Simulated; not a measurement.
# Current across vacuum gaps: Ir(100) / 4.75 Å vacuum / Ir(100) and others

The current across several gaps between the same faces, first Ir(100) / 4.75 Å vacuum / Ir(100).

Calculated with an electronic-structure code; plane-wave DFT, LDA, PAW files; density and current solved under bias between two reservoirs (Landauer), atoms on ideal sites; PAW set soft_1.

## (1) The structure

The cell holds 26 atoms: 26 Ir. Its edges and angles: a = 2.715 Å, b = 2.715 Å, c = 64.823 Å, α = 90.0°, β = 90.0°, γ = 90.0°. It derives from Ir. Regions: left lead, 13 atoms (13 Ir); right lead, 13 atoms (13 Ir). Vacuum lies along c.

## (2) Gap of 4.75 Å

The density is solved on a 7×7 mesh with one point along the slab's normal, since vacuum closes the cell; the transmission takes a finer 20×20 mesh, because tunnelling weighs small parts of the zone. The current is taken at 300 K, and the energy step of 0.036 eV resolves that Fermi function; the density is filled with the wider smearing of 0.1 eV, which the coarser mesh needs. The outer part of each lead acts as a reservoir.

input.yaml reads:

```yaml
crystal:
  lattice:
    - [2.7148657757, 0.0, 0.0]
    - [0.0, 2.7148657757, 0.0]
    - [0.0, 0.0, 64.8228]
  atoms:
    - { symbol: Ir, position: [0.0, 0.0, 0.107986696] }
    - { symbol: Ir, position: [0.5, 0.5, 0.1376012761] }
    - { symbol: Ir, position: [0.0, 0.0, 0.1672158561] }
    - { symbol: Ir, position: [0.5, 0.5, 0.1968304362] }
    - { symbol: Ir, position: [0.0, 0.0, 0.2264450163] }
    - { symbol: Ir, position: [0.5, 0.5, 0.2560595963] }
    - { symbol: Ir, position: [0.0, 0.0, 0.2856741764] }
    - { symbol: Ir, position: [0.5, 0.5, 0.3152887564] }
    - { symbol: Ir, position: [0.0, 0.0, 0.3449033365] }
    - { symbol: Ir, position: [0.5, 0.5, 0.3745179165] }
    - { symbol: Ir, position: [0.0, 0.0, 0.4041324966] }
    - { symbol: Ir, position: [0.5, 0.5, 0.4337470766] }
    - { symbol: Ir, position: [0.0, 0.0, 0.4633616567] }
    - { symbol: Ir, position: [0.0, 0.0, 0.5366383433] }
    - { symbol: Ir, position: [0.5, 0.5, 0.5662529234] }
    - { symbol: Ir, position: [0.0, 0.0, 0.5958675034] }
    - { symbol: Ir, position: [0.5, 0.5, 0.6254820835] }
    - { symbol: Ir, position: [0.0, 0.0, 0.6550966635] }
    - { symbol: Ir, position: [0.5, 0.5, 0.6847112436] }
    - { symbol: Ir, position: [0.0, 0.0, 0.7143258236] }
    - { symbol: Ir, position: [0.5, 0.5, 0.7439404037] }
    - { symbol: Ir, position: [0.0, 0.0, 0.7735549837] }
    - { symbol: Ir, position: [0.5, 0.5, 0.8031695638] }
    - { symbol: Ir, position: [0.0, 0.0, 0.8327841439] }
    - { symbol: Ir, position: [0.5, 0.5, 0.8623987239] }
    - { symbol: Ir, position: [0.0, 0.0, 0.892013304] }
kpoints:
  mp_grid: { grid: [7, 7, 1] }
hamiltonian:
  xc: lda
  pseudopotentials: { kind: paw, paw: { folder: soft_1 }, xc_functional: pbe }
scf:
  occupations: { method: fermi_dirac, width: 0.1 }
  max_iter: 80
output:
  current_voltage:
    leads: [[5, 7], [18, 20]]
    bias: [0.6]
    kmesh: [20, 20]
    de: 0.036
    electrode_ends: [12, 13]
  write_potential: true
  write_density: true
  volumetric_format: npy
  elf: true
```

The run is started by

```sh
dft run input.yaml --threads 4 --pin off --max-ram 15360MiB --backend cpu --events-out ev --progress --plain --runs-dir out
```

Numbers of over 12 decimals in the logs are rounded to 6 here.

Output:

```text
Engine: dft, aarch64-unknown-linux-gnu
Pseudopotentials: kind: paw
Pseudopotential: Ir, paw, valence charge 17, recommended cutoff 420 eV (normal), soft_1/Ir.paw
Functional definition: SPW92
  exchange = slater_x
  correlation = pw_c
Crystal: 26 atoms, lattice volume = 477.776 Å³
Basis set: ecut = 420 eV, 9533 PW (Γ)
Bands: 266, of which v1, the nominal top of the filled ones, is band 221 counted from 1 (220 counted from 0)
Symmetry: 16 space group operations
Space group: P4/mmm (ITA 123), of the structure as read, at distance tolerance 7.8e-5 Å
k-points: 10 of 49
Non-local potential: Ir, projectors of the file, l = 0: 3, l = 1: 2, l = 2: 2, l = 3: 1
PAW form: soft (Blöchl's): semilocal exchange-correlation on the pseudo side does not see the compensation charge
PAW frozen core: Ir, regenerated for the run's functional, and the local potential with it (the file was generated under x = pbe(κ = 0.804, μ = 0.219515), c = pbe(β = 0.066725))
PAW one-centre angular grid: Ir, 590 points (default); XC on 64 Gauss nodes
Initial density: superposition of atomic densities (neutral atoms: chi_scale 0, normalization atom)
Initial wavefunctions: pseudopotential atomic-orbital guess
Functional: x = slater, c = lda
iter 1 solved again at ethr=2.67e-3 eV; its pass at ethr=3.10e-3 eV (dr2=1.18e1 eV) is discarded
SCF iter   1: F=—  HF=-303275.545538 eV  |F-HF|=—  |Δ(HF+E_count)|=         —  Δρ=4.50e-2  dr2=1.18e1  ethr=2.67e-3  ⟨swp⟩=2.9  Hψ=13509  notcnv=0
preconditioner: auto → LDOS  [metal: Δε(μ)=0.007 eV  Ē_g=6.861 eV  σ=0.100 eV  W_gap=0.02  n_scr=170 (ndim 8)  ℏωp=26.0 eV  f_vac=0.196  D(μ)=20.30/eV (n_scr^D=180)  β→1.0]
SCF iter   2: F=—  HF=-303275.527586 eV  |F-HF|=—  |Δ(HF+E_count)|=   1.80e-2  Δρ=3.70e-2  dr2=9.08e0  ethr=2.67e-3  ⟨swp⟩=3.5  Hψ=6677  notcnv=0  defer=25
SCF iter   3: F=—  HF=-303272.625045 eV  |F-HF|=—  |Δ(HF+E_count)|=    2.90e0  Δρ=4.43e-3  dr2=2.98e-1  ethr=2.05e-3  ⟨swp⟩=3.3  Hψ=5438  notcnv=0  defer=100
SCF iter   4: F=—  HF=-303272.613702 eV  |F-HF|=—  |Δ(HF+E_count)|=   1.13e-2  Δρ=2.35e-3  dr2=3.72e-2  ethr=6.75e-5  ⟨swp⟩=2.5  Hψ=5395  notcnv=0  defer=102
SCF iter   5: F=—  HF=-303272.602931 eV  |F-HF|=—  |Δ(HF+E_count)|=   1.08e-2  Δρ=6.74e-4  dr2=4.12e-3  ethr=8.41e-6  ⟨swp⟩=2.9  Hψ=4710  notcnv=0  defer=102
SCF iter   6: F=—  HF=-303272.602914 eV  |F-HF|=—  |Δ(HF+E_count)|=   1.64e-5  Δρ=1.77e-4  dr2=2.82e-4  ethr=9.32e-7  ⟨swp⟩=2.3  Hψ=4549  notcnv=0  defer=102
SCF iter   7: F=—  HF=-303272.602930 eV  |F-HF|=—  |Δ(HF+E_count)|=   1.54e-5  Δρ=1.20e-4  dr2=1.25e-4  ethr=6.38e-8  ⟨swp⟩=2.8  Hψ=4910  notcnv=0  defer=102
SCF iter   8: F=—  HF=-303272.602903 eV  |F-HF|=—  |Δ(HF+E_count)|=   2.72e-5  Δρ=4.55e-5  dr2=1.24e-5  ethr=2.82e-8  ⟨swp⟩=2.6  Hψ=3767  notcnv=0  defer=102
SCF iter   9: F=—  HF=-303272.603360 eV  |F-HF|=—  |Δ(HF+E_count)|=   4.57e-4  Δρ=1.70e-5  dr2=2.42e-6  ethr=2.80e-9  ⟨swp⟩=2.7  Hψ=5735  notcnv=0  defer=102
SCF iter  10: F=-303272.603359 eV  HF=-303272.603359 eV  |F-HF|=4.66e-8  |Δ(HF+E_count)|=   4.90e-7  Δρ=3.21e-6  dr2=6.75e-8  ethr=2.26e-11  ⟨swp⟩=11.3  Hψ=11545  notcnv=0
SCF 1 converged in 10 iterations: F = -303272.603359 eV  dr2 = 6.75e-8
  greatest PAW one-centre occupation: 1.000 electrons in one spin orbital (limit 2), on the Ir atom at site 14 (counted from 0), in its partial waves of l = 0
bias +0 V, iteration  1: dr2 7.57e-2 eV, mean Fermi level 18.1829 eV
bias +0 V, iteration  2: dr2 3.23e-3 eV, mean Fermi level 18.1861 eV
bias +0 V, iteration  3: dr2 2.84e-4 eV, mean Fermi level 18.1856 eV
bias +0 V, iteration  4: dr2 1.41e-5 eV, mean Fermi level 18.1859 eV
bias +0 V, iteration  5: dr2 3.30e-6 eV, mean Fermi level 18.1860 eV
bias +0 V, iteration  6: dr2 5.66e-8 eV, mean Fermi level 18.1860 eV
bias +0.6 V, iteration  1: dr2 8.89e2 eV, mean Fermi level 18.1855 eV
bias +0.6 V, iteration  2: dr2 1.23e2 eV, mean Fermi level 18.1950 eV
bias +0.6 V, iteration  3: dr2 2.49e0 eV, mean Fermi level 18.1885 eV
bias +0.6 V, iteration  4: dr2 6.51e-2 eV, mean Fermi level 18.1916 eV
bias +0.6 V, iteration  5: dr2 4.03e-3 eV, mean Fermi level 18.1918 eV
bias +0.6 V, iteration  6: dr2 1.15e-4 eV, mean Fermi level 18.1921 eV
bias +0.6 V, iteration  7: dr2 5.17e-5 eV, mean Fermi level 18.1918 eV
bias +0.6 V, iteration  8: dr2 1.71e-6 eV, mean Fermi level 18.1919 eV
bias +0.6 V, iteration  9: dr2 1.35e-6 eV, mean Fermi level 18.1919 eV
bias +0.6 V, iteration 10: dr2 2.10e-7 eV, mean Fermi level 18.1919 eV
bias +0.6 V, iteration 11: dr2 1.02e-8 eV, mean Fermi level 18.1919 eV
transmission: 284 of 2838 steps passed
transmission: 573 of 2838 steps passed
[...]
transmission: 2970 of 2970 steps passed
WARN: The output density's exchange-correlation potential varies sharply where the density is thin. Do not read a vacuum level from v_tot or v_xc, or from such a field of the output density. On a cell that repeats whose density bears no net charge and no dipole along the vacuum's axis use v_es (v_loc + v_h of the components); under efield.dipole_correction with no amplitude use v_es + v_field, which holds any externa [...]
SCF converged after 10 iterations
Free energy (F): -303272.603359 eV
Harris-Foulkes:  -303272.603359 eV  (|F-HF|=4.66e-8)
Internal energy: -303271.863566 eV  (E = F + TS)
E sigma→0 (E₀):  -303272.233463 eV
Entropy (-TS):   -0.739793 eV (-28.454 meV/atom)
Fermi energy:    18.184002 eV
--- Per-component energies (eV) ---
  E_band       = -5454.921281
  E_kinetic    = 14042.973396
  E_local      = -771016.138799  (includes V_loc(G=0)·N_el)
  E_nonlocal   = 5119.276034
  E_hartree    = 380257.351454
  E_xc         = -5951.822441
  E_vxc        = -6665.966268  (∫ρ·V_xc dr)
  E_paw        = -233846.296462  (= ΣΔE_a)
  E_vpaw       = -7449.712661  (= ΣTr[D̂ρ^β])
  E_aug_tail   = 0.008609  (compensation charges beyond the density's cutoff)
  E_ewald      = 308112.080882
  E_core_change = 10.703762  (= ΣΔE_core)
  E_smearing   = -0.739793  (= −TS)
  E_closure    = -0.000000  (closes the sum)
  Σ components = -303272.603359   (vs F -303272.603359, Δ=0.00e0)
--- Band table (eV; the first three rows and the last of 10) ---
  k-point 0: bands = [... 217 lower, 17.6468, 17.6897, 17.8188, 17.8188, 17.8198, 17.8198, 17.8874, 17.8874, ... 41 higher]
  k-point 1: bands = [... 217 lower, 17.2403, 17.3066, 17.3445, 17.3450, 17.4307, 17.4308, 17.4895, 17.7628, ... 41 higher]
  k-point 2: bands = [... 217 lower, 17.5328, 17.6012, 17.6307, 17.6720, 17.7128, 17.7133, 17.7499, 17.7609, ... 41 higher]
  k-point 9: bands = [... 217 lower, 19.1676, 19.1751, 19.1751, 19.1831, 19.1831, 19.2022, 19.2022, 19.2371, ... 41 higher]
--- Current–voltage curve ---
  leads      : [5, 7] from 7.00 to 30.04 and [18, 20] from 34.79 to 57.82 Å, reservoirs outside 21.66 and 43.16
  electrodes : end at 30.04 and 34.79 Å
  density    : 295 bands, filled at a thermal energy of 1.000e-1 eV; current at 300 K
  bias (V)   current (A)   every other point   every other energy   edges, levels   drop (V)   electrons moved   misfit (meV)   iterations
        +0      0.0000e0            0.0000e0             0.0000e0        0.0000e0     +0.000            0.00e0           27.9   6
      +0.6     6.9126e-6           6.6620e-6            6.9303e-6       7.1990e-8     +0.552           9.00e-3           26.6   11
  At 0 V the conductance is 1.4898e-5 S, 2.0213e14 S/m².
```

The job ended after 10 min (4 threads of Arm Neoverse V1, shared host; peak memory 4.4 GiB).

Reading the cycles: dr2 is the Hartree energy of the density residual (eV), the measure of convergence; HF is the Harris–Foulkes estimate of the energy, which meets the free energy F at convergence.

This step gave:

```
free energy                               : -303272.6034 eV
energy at zero smearing                   : -303272.2335 eV
Fermi energy                              : 18.18 eV
conductance at 0 V                        : 2.02e14 S/m²
conductance at 0 V per cell               : 0.1923 G₀
current at 0.6 V                          : 6.91e-6 A
voltage drop at 0.6 V                     : 0.5521 V
cell area                                 : 7.370 Å²
I/V at the lowest positive bias, per cell : 0.1487 G₀
```

Cell area 7.370 Å². Current through one cell, I against bias:

| bias (V) | current through one cell, I (μA) |
| --- | --- |
| 0.000 | 0 |
| 0.600 | 6.91 |

Curves for up to five of the biases; the window between the two Fermi levels is ±V/2. The transmission per spin, zone mean by energy, zero at the mean Fermi level; read off at these points:

| energy (eV) | 0 V | 0.6 V |
| --- | --- | --- |
| -0.576 | - | 0.157 |
| -0.540 | - | 0.173 |
| -0.504 | - | 0.182 |
| -0.468 | - | 0.172 |
| -0.432 | - | 0.158 |
| -0.360 | - | 0.157 |
| -0.324 | - | 0.159 |
| -0.288 | 0.216 | 0.176 |
| -0.252 | 0.220 | 0.162 |
| -0.216 | 0.217 | 0.155 |
| -0.180 | 0.195 | 0.155 |
| -0.144 | 0.195 | 0.155 |
| -0.108 | 0.198 | 0.157 |
| -0.072 | 0.212 | 0.162 |
| -0.036 | 0.204 | 0.154 |
| 0.000 | 0.193 | 0.151 |
| 0.036 | 0.180 | 0.145 |
| 0.072 | 0.175 | 0.148 |
| 0.108 | 0.181 | 0.136 |
| 0.144 | 0.175 | 0.138 |
| 0.180 | 0.178 | 0.146 |
| 0.216 | 0.162 | 0.127 |
| 0.252 | 0.176 | 0.132 |
| 0.288 | 0.163 | 0.130 |
| 0.324 | - | 0.127 |
| 0.360 | - | 0.125 |
| 0.432 | - | 0.125 |
| 0.468 | - | 0.122 |
| 0.504 | - | 0.114 |
| 0.540 | - | 0.108 |
| 0.576 | - | 0.0963 |

Open channels of the leads at 0 V, zone mean against energy, zero at the Fermi level:

| energy (eV) | channels left | channels right |
| --- | --- | --- |
| -0.288 | 1.91 | 1.91 |
| -0.252 | 1.93 | 1.93 |
| -0.216 | 1.94 | 1.94 |
| -0.180 | 1.87 | 1.87 |
| -0.144 | 1.83 | 1.83 |
| -0.108 | 1.82 | 1.82 |
| -0.072 | 1.82 | 1.82 |
| -0.036 | 1.83 | 1.83 |
| 0.000 | 1.85 | 1.85 |
| 0.036 | 1.86 | 1.86 |
| 0.072 | 1.89 | 1.89 |
| 0.108 | 1.96 | 1.96 |
| 0.144 | 1.92 | 1.92 |
| 0.180 | 1.96 | 1.96 |
| 0.216 | 2.06 | 2.06 |
| 0.252 | 2.18 | 2.18 |
| 0.288 | 2.19 | 2.19 |

Hartree potential energy less that at 0 V, planar mean, 0.6 V against z:

z (Å), Hartree potential energy less that at 0 V, planar mean, 0.6 V (eV) and a bar from the least value:
```
        2      0.114 ####################
        4      0.225 ##########################
        6      0.305 ##############################
        8      0.305 ##############################
       10      0.305 ##############################
       12      0.303 ##############################
       14      0.300 ##############################
       16      0.297 ##############################
       18      0.292 #############################
       20      0.285 #############################
       22      0.278 #############################
       24      0.271 ############################
       26      0.247 ###########################
       28      0.233 ##########################
       30      0.250 ###########################
       32      0.062 ##################
       34     -0.269 #
       36     -0.270 #
       38     -0.271 #
       40     -0.275 #
       42     -0.276 #
       44     -0.274 #
       46     -0.278 #
       48     -0.282 #
       50     -0.286 
       52     -0.290 
       54     -0.293 
       56     -0.294 
       58     -0.294 
       60     -0.261 ##
       62     -0.155 #######
       64     -0.044 #############
```

ELF in the ca plane at fractional y = 0.000, with atoms of Ir within 0.2 Å of it. It is the smooth field of the valence electrons, not physical close to the nuclei.

Ten even steps from '0' (0.00) to '9' (0.60), each cell a mean:
```
97432346988953323589897432246988974310000000
75444445788644444457875443345788753210000000
44555554455445555445554455444456544210000000
54555555555555555555554555544456654310000000
44555554455445555544544555544445554210000000
64444444577544444446764444444577643210000000
86433346899854334479996433345899964310000000
97432347978963223599798432247987974320000000
```
Columns run along c (16.0 Å, from fractional 0.72 to 0.97 of the cell), rows up along a (2.7 Å). Atoms in or near the plane, at fractional coordinates: Ir at (0.77, 0.00), Ir at (0.83, 0.00), Ir at (0.89, 0.00).

Valence density in the ca plane at fractional y = 0.000, with atoms of Ir within 0.2 Å of it. It is the smooth field of the valence electrons, not physical close to the nuclei.

Ten even steps from '0' (0.0 e/Å³) to '9' (9.6 e/Å³), each cell a mean:
```
51000001588300000027862000001488510000000000
20000000244100000013431000000244200000000000
00000000011000000000100000000011000000000000
00000000000000000000000000000000000000000000
00000000000000000000000000000000000000000000
10000000122100000002210000000122100000000000
41000001476200000025751000000366300000000000
72000001699410000038982000001599610000000000
```
Columns run along c (16.0 Å, from fractional 0.72 to 0.97 of the cell), rows up along a (2.7 Å). Atoms in or near the plane, at fractional coordinates: Ir at (0.77, 0.00), Ir at (0.83, 0.00), Ir at (0.89, 0.00).

Electrostatic potential energy in the ca plane at fractional y = 0.000, with atoms of Ir within 0.2 Å of it. With pseudopotentials it is smooth inside the atoms' cores, unlike the true potential.

Values in eV, 5 rows by 16 columns, each cell a mean:
```
-12  20   6 -47  -3  20  -2 -48   6  20 -11 -43  14  24  24  24
 11  18  16  -3  14  18  14  -3  16  18  12   0  20  24  24  24
 17  17  18  14  18  16  18  14  18  17  18  15  22  24  24  24
  3  19  13 -20   9  19   9 -20  13  19   5 -17  18  24  24  24
-18  20   3 -53  -7  20  -6 -53   3  20 -16 -50  11  24  24  24
```
Columns run along c (16.0 Å, from fractional 0.72 to 0.97 of the cell; values clipped at the 3rd and 97th percentile), rows up along a (2.7 Å). Atoms in or near the plane, at fractional coordinates: Ir at (0.77, 0.00), Ir at (0.83, 0.00), Ir at (0.89, 0.00).

I/V at 0.6 V is 0.1487 G0 per cell. The conductance at 0 V is 1.3 times that: the 0 V transmission averaged over ±0.3 eV is 0.19; the step from there to 0.15 is the change of the transmission under bias.

By hand: at 0.6 V the transmission averages 0.149 per spin between −V/2 and V/2, so I ≈ G0 T V = 7.748×10⁻⁵ S × 0.149 × 0.6 V = 6.9e-6 A, against 6.9e-6 A from the program's sum.

## (3) The sweep at 6.5 Å, gap 6.5 A, plane to plane

The gap changes to 6.5 Å.

The cell differs from the one that the last finished run ended in (c 64.823 → 66.573 Å).

input.yaml reads:

```yaml
crystal:
  lattice:
    - [2.7148657757, 0.0, 0.0]
    - [0.0, 2.7148657757, 0.0]
    - [0.0, 0.0, 66.5728]
  atoms:
    - { symbol: Ir, position: [0.0, 0.0, 0.1051480485] }
    - { symbol: Ir, position: [0.5, 0.5, 0.1339841497] }
    - { symbol: Ir, position: [0.0, 0.0, 0.1628202509] }
    - { symbol: Ir, position: [0.5, 0.5, 0.1916563521] }
    - { symbol: Ir, position: [0.0, 0.0, 0.2204924534] }
    - { symbol: Ir, position: [0.5, 0.5, 0.2493285546] }
    - { symbol: Ir, position: [0.0, 0.0, 0.2781646558] }
    - { symbol: Ir, position: [0.5, 0.5, 0.3070007571] }
    - { symbol: Ir, position: [0.0, 0.0, 0.3358368583] }
    - { symbol: Ir, position: [0.5, 0.5, 0.3646729595] }
    - { symbol: Ir, position: [0.0, 0.0, 0.3935090608] }
    - { symbol: Ir, position: [0.5, 0.5, 0.422345162] }
    - { symbol: Ir, position: [0.0, 0.0, 0.4511812632] }
    - { symbol: Ir, position: [0.0, 0.0, 0.5488187368] }
    - { symbol: Ir, position: [0.5, 0.5, 0.577654838] }
    - { symbol: Ir, position: [0.0, 0.0, 0.6064909392] }
    - { symbol: Ir, position: [0.5, 0.5, 0.6353270405] }
    - { symbol: Ir, position: [0.0, 0.0, 0.6641631417] }
    - { symbol: Ir, position: [0.5, 0.5, 0.6929992429] }
    - { symbol: Ir, position: [0.0, 0.0, 0.7218353442] }
    - { symbol: Ir, position: [0.5, 0.5, 0.7506714454] }
    - { symbol: Ir, position: [0.0, 0.0, 0.7795075466] }
    - { symbol: Ir, position: [0.5, 0.5, 0.8083436479] }
    - { symbol: Ir, position: [0.0, 0.0, 0.8371797491] }
    - { symbol: Ir, position: [0.5, 0.5, 0.8660158503] }
    - { symbol: Ir, position: [0.0, 0.0, 0.8948519515] }
kpoints:
  mp_grid: { grid: [7, 7, 1] }
hamiltonian:
  xc: lda
  pseudopotentials: { kind: paw, paw: { folder: soft_1 }, xc_functional: pbe }
scf:
  occupations: { method: fermi_dirac, width: 0.1 }
  max_iter: 80
output:
  current_voltage:
    leads: [[5, 7], [18, 20]]
    bias: [0.6]
    kmesh: [20, 20]
    de: 0.036
    electrode_ends: [12, 13]
  write_potential: true
  write_density: true
  volumetric_format: npy
```

Output:

```text
[...]
Crystal: 26 atoms, lattice volume = 490.675 Å³
Basis set: ecut = 420 eV, 9763 PW (Γ)
Bands: 266, of which v1, the nominal top of the filled ones, is band 221 counted from 1 (220 counted from 0)
Symmetry: 16 space group operations
[...]
k-points: 10 of 49
[...]
k-point 2: bands = [... 217 lower, 16.8695, 16.9870, 16.9906, 17.0686, 17.0791, 17.0837, 17.0837, 17.1323, ... 41 higher]
  k-point 9: bands = [... 217 lower, 18.5374, 18.5451, 18.5451, 18.5533, 18.5533, 18.5733, 18.5733, 18.6087, ... 41 higher]
--- Current–voltage curve ---
[...]
electrodes : end at 30.04 and 36.54 Å
  density    : 296 bands, filled at a thermal energy of 1.000e-1 eV; current at 300 K
[...]
At 0 V the conductance is 4.0434e-7 S, 5.4860e12 S/m².
[key lines of the parts left out:]
SCF converged after 11 iterations
Free energy (F): -303272.531805 eV
Fermi energy:    17.554043 eV
```

Elapsed: 9.6 min, on 4 threads; peak memory 4.1 GiB; 31 min of CPU time.

Numbers from this step:

| Property | Result |
| --- | --- |
| free energy | -303272.5318 eV |
| energy at zero smearing | -303272.1634 eV |
| Fermi energy | 17.55 eV |
| conductance at 0 V | 5.49e12 S/m² |
| conductance at 0 V per cell | 0.005219 G₀ |
| current at 0.6 V | 2.02e-7 A |
| voltage drop at 0.6 V | 0.5970 V |
| I/V at the lowest positive bias, per cell | 0.004346 G₀ |

(Continued in part 2 of 2.)

[Logs are printed without paths, hosts, clocks, repeated set-up lines and the standing remarks that a program may print on its own settings, such as how far it seeks lower states.]

[Hosts, paths, dates, database ids (printed as entryN), source tags and the programs' standing remarks are cut or masked in the printed files.]
